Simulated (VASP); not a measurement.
# Valence-level splitting at Γ in a compressed (110) silicon layer, from (001) and (111) deformation potentials

Strain splits the valence levels of silicon at Γ, where its holes collect. The splitting decides how holes share the levels, and the orbital character of the top level influences the directions in which they move easily. For a p-channel transistor on a (110) surface it is therefore useful to know whether two constants, obtained from (001) and (111) layers, also describe a (110) layer. The case here is 1.5 % biaxial compression. The first attempt below contains an error in the shift of one orbital, which a symmetry check exposes and which is then corrected.

| quantity | symbol | value | unit | origin |
| --- | --- | --- | --- | --- |
| spin-orbit splitting of the unstrained crystal | Δ_0 | 0.04700 | eV | computed [1] |
| strain along the normal [110] of the case to be predicted | ε_⊥^* | 0.8680 | % | computed [2] |
| imposed in-plane strain of the case to be predicted | ε_∥^* | −1.5 | % | imposed in the run |

[1] Computed: VASP 6.6.1, plane waves and PAW, TB-mBJ potential with spin-orbit coupling, on cells and atoms relaxed with LDA.

[2] Computed: VASP 6.6.1, plane waves and PAW, LDA, atoms relaxed at each strain.

## The strain law

The top valence states at Γ are built from three p orbitals. To first order in strain, Pikus and Bir's Hamiltonian, taken from the mean of the levels, gives the z orbital the diagonal term

2b[ε_zz − (ε_xx + ε_yy)/2]

and likewise for x and y. Shear couples x and y through √3 d ε_xy, and the other pairs likewise. Cubic symmetry fixes this form and leaves b and d to be found. Coupling to other bands and terms quadratic in strain are neglected.

Let δ = ε⊥ − ε∥, the normal strain less the in-plane strain. In a (001) layer the orbital along the normal shifts by 2bδ and the two in-plane orbitals by −bδ. In a (111) layer each shear component is δ/3, and the corresponding shifts are 2dδ/√3 and −dδ/√3.

The heavy-hole level contains only in-plane orbitals, and spin-orbit coupling raises it by Δ₀/3. Its height h above the mean is therefore Δ₀/3 − bδ or Δ₀/3 − dδ/√3. Subtracting rows of opposite strain removes Δ₀.

## b from the (001) layers

Biaxial (001) rows: depth of the second and third valence levels at Γ below the top; δ = ε⊥ − ε∥ (computed: VASP 6.6.1, plane waves and PAW, TB-mBJ potential with spin-orbit coupling, on cells and atoms relaxed with LDA; strains from the relaxation):

| ε∥ (%) | ε⊥ (%) | δ (%) | v₂ (eV) | v₃ (eV) |
| --- | --- | --- | --- | --- |
| −1.0 | 0.800 | 1.800 | 0.0278 | 0.1646 |
| 1.0 | −0.799 | −1.799 | 0.1249 | 0.1592 |

The depths v₂ and v₃ are measured from the top level, so the mean lies (v₂ + v₃)/3 below it. The heavy-hole level is the top level under compression and the second under tension:

h(compressed) = (0.0278 + 0.1646)/3 = 0.06413 eV

h(stretched) = (0.1249 + 0.1592)/3 − 0.1249 = −0.03020 eV

With the factor 100 converting percent to plain strain,

b = −Δh/Δδ = −100 × (0.06413 + 0.03020)/(1.800 + 1.799) = −2.621 eV

## d from the (111) layers

Biaxial (111) rows: depth of the second and third valence levels at Γ below the top; δ = ε⊥ − ε∥ (computed: VASP 6.6.1, plane waves and PAW, TB-mBJ potential with spin-orbit coupling, on cells and atoms relaxed with LDA; strains from the relaxation):

| ε∥ (%) | ε⊥ (%) | δ (%) | v₂ (eV) | v₃ (eV) |
| --- | --- | --- | --- | --- |
| −1.0 | 0.474 | 1.474 | 0.0284 | 0.1771 |
| 1.0 | −0.450 | −1.450 | 0.1243 | 0.1583 |

h(compressed) = (0.0284 + 0.1771)/3 = 0.06850 eV

h(stretched) = (0.1243 + 0.1583)/3 − 0.1243 = −0.03010 eV

d = −√3 Δh/Δδ = −100 × √3 × (0.06850 + 0.03010)/(1.474 + 1.450) = −5.841 eV

## First attempt at the (110) layer

The shear measure is

δ = 0.8680 − (−1.500) = 2.368 %

In cube axes ε_zz = ε∥ and ε_xx = ε_yy = (ε⊥ + ε∥)/2. The [001] orbital, which now lies in the plane, shifts by

E[001] = −bδ = 2.621 × 2.368/100 = 0.06207 eV

The [110] orbital points along the normal, as the z orbital did in the (001) layer, so its shift is taken from the same formula:

E[110] = 2bδ = 2 × (−2.621) × 2.368/100 = −0.1241 eV

The three shifts must sum to zero, which leaves the third orbital with

E[1−10] = 0.1241 − 0.06207 ≈ 0.062 eV

## The check that fails

Within rounding, the two in-plane orbitals have shifted alike. Yet [001] is a cube edge and [1−10] a face diagonal, and no symmetry operation of the strained layer exchanges them. Nothing protects such an equality.

The fault is the borrowed formula. It belongs to a layer whose normal is a cube axis, where the strain has no shear component in cube axes. The (110) layer has both kinds of distortion: ε_zz differs from ε_xx = ε_yy, and in addition

ε_xy = δ/2

The x and y orbitals each have the diagonal term bδ/2 and are coupled by √3 dδ/2. Their sum and difference, the orbitals along [110] and [1−10], diagonalise this block:

E[110] = ½(b + √3 d)δ = (−2.621 − √3 × 5.841) × 2.368/200 = −0.1508 eV

E[1−10] = ½(b − √3 d)δ = (−2.621 + √3 × 5.841) × 2.368/200 = 0.08875 eV

E[001] stands. The in-plane shifts would coincide only if d = √3 b, as in an isotropic crystal. Here √3 b is about −4.5 eV, well short of d.

## Adding spin-orbit coupling

With suitable spins and phases, spin-orbit coupling puts −t between every pair of the three orbitals, each level being twofold:

t = Δ₀/3 = 0.04700/3 = 0.01567 eV

Without strain this matrix gives levels at t, t and −2t, which are Δ₀ apart, as they must be. With strain, and with shifts that sum to zero, the levels obey

λ³ + c₁λ − c₀ = 0

The coefficient c₁ is the sum of the pair products of the shifts, less 3t²:

c₁ = −0.009360 + 0.005509 − 0.01338 − 3 × 0.01567² = −0.01797 eV²

The constant c₀ is the determinant. Its term in the sum of the shifts is negligible, leaving

c₀ = E[001] E[110] E[1−10] − 2t³ = −8.307×10⁻⁴ − 2 × 0.01567³ = −8.384×10⁻⁴ eV³

The three real roots are λₖ = p cos(φ − 2πk/3), with

p = 2√(−c₁/3) = 2√(0.01797/3) = 0.1548 eV

φ = ⅓ arccos(4c₀/p³) = ⅓ arccos[4 × (−8.384×10⁻⁴)/0.1548³] = 0.9000 rad

λ₀ = 0.1548 × cos(0.9000) = 0.09623 eV

λ₁ = 0.1548 × cos(0.9000 − 2π/3) = 0.05690 eV

λ₂ = 0.1548 × cos(0.9000 − 4π/3) = −0.1531 eV

The depths below the top level are

v₂ = 0.09623 − 0.05690 = 0.0393 eV

v₃ = 0.09623 + 0.1531 = 0.2493 eV

The eigenvector equation makes each component of the top state proportional to 1/(λ₀ − Eᵢ − t), where Eᵢ is the shift of that orbital. Squaring and normalising gives the shares.

Shares of the three p orbitals in the top level (squared components of the eigenvector, each proportional to 1/(λ₀ − E_i − t)²) (arithmetic):

| orbital | share |
| --- | --- |
| [001] | 0.16 |
| [110] | 0.00 |
| [1−10] | 0.84 |

The top level is thus mainly the p orbital along [1−10], the in-plane face diagonal, with a minor part from [001].

## Against the full calculation

| quantity | model | reference value | unit | model less reference |
| --- | --- | --- | --- | --- |
| depth of the second valence level | 0.0393 | 0.0483 (a) | eV | −0.00900 (−18.6 %) |
| depth of the third valence level | 0.2493 | 0.2567 (a) | eV | −0.0074 (−2.9 %) |

(a) Full calculation of the (110) layer, as in [1].

The reference is a computation of the (110) layer itself, at the same level of theory as the rows that gave b and d. Only its two strains entered the prediction. The comparison therefore tests the tensor form and linearity in strain, not the accuracy of the TB-mBJ potential for real silicon.

The two constants thus carry over well to the (110) layer for the third level, but only roughly for the second. Both depths come out too small, by similar amounts in energy. The relative miss is much larger for the second level because that level depends on a small difference. If the remote [110] orbital is ignored,

v₂ ≈ √[(E[1−10] − E[001])² + 4t²]

which is about 0.041 eV. An error in E[1−10] passes into v₂ with a weight of about 0.7.

The (111) rows show that the response is not strictly linear. Their two values of h sum to 0.03840 eV, where the linear law predicts about 0.032 eV, allowing for the slightly unequal shears. Under compression d therefore acts as if it were some 6 % larger in size. If this drift grows in proportion to strain, it reaches about 10 % in the (110) layer.

Such a change moves E[1−10] up and E[110] down by about 0.012 eV each. It deepens the second level by about 0.008 eV, of which a smaller drift in b takes back some 0.003 eV. That covers over half the miss. The third level, however, would deepen by about 0.02 eV and overshoot the reference.

The (111) rows thus show nonlinearity of the right sign and order of size, which makes it a likely cause of the miss but does not prove it. Rescaling d is not its correct form, since quadratic strain terms bring constants of their own. A change of Δ₀ with volume matters less: even 5 % would move v₂ by only about 0.001 eV.

## Where the formula holds

**Strain.** The law is meant for strains up to about 1 %. At 1.5 % the large splitting is still good, but the small one is already almost a fifth too low. Weak strain poses no difficulty, because spin-orbit coupling within the three orbitals is treated in full.

**Thickness.** The layer is treated as a strained bulk crystal. In films a few nanometres thick, confinement splits the levels by comparable energies and must be solved together with strain.

**Temperature.** The levels are those of a static lattice; vibrations shift and broaden them. At room temperature the thermal energy, about 0.026 eV, is comparable with v₂, so holes also occupy the second level.

**Doping.** At low hole density the levels at Γ are a fair guide. Heavy doping fills states away from Γ, where the orbitals mix with direction, and a full k·p or band calculation takes over.

Measured cost of this study's runs, whether or not they are used above (VASP, Si, 2 atoms, cutoff 450 eV), on shared hosts:

| run | level | k-mesh | hardware | runs | wall time |
| --- | --- | --- | --- | --- | --- |
| cell relaxation | LDA | 10×10×10 | 8 MPI ranks of Intel Xeon 6975P-C (Granite Rapids) | 4 | 1.6 to 3.4 s each |
| relaxation of atoms | LDA | 10×10×10 | 2 MPI ranks of Intel Xeon 6975P-C (Granite Rapids) | 30 | 3.2 to 17 s each |
| SCF and bands | TB-mBJ, spin-orbit | 8×8×8 | 2 MPI ranks of Intel Xeon 6975P-C (Granite Rapids) | 18 | 40 s to 1.8 min each |
| SCF and bands | r2SCAN, spin-orbit | 8×8×8 | 2 MPI ranks of Intel Xeon 6975P-C (Granite Rapids) | 17 | 86 s to 3.3 min each |
| cell relaxation | LDA | 10×10×10 | 8 MPI ranks of AMD EPYC 7R43 (Zen 3) | 2 | 3.2 to 5 s each |
| relaxation of atoms | LDA | 10×10×10 | 2 MPI ranks of AMD EPYC 7R43 (Zen 3) | 17 | 7.4 to 34 s each |
| SCF and bands | TB-mBJ, spin-orbit | 8×8×8 | 2 MPI ranks of AMD EPYC 7R43 (Zen 3) | 9 | 1.7 to 3.5 min each |
| SCF and bands | r2SCAN, spin-orbit | 8×8×8 | 2 MPI ranks of AMD EPYC 7R43 (Zen 3) | 9 | 4.1 to 7.6 min each |
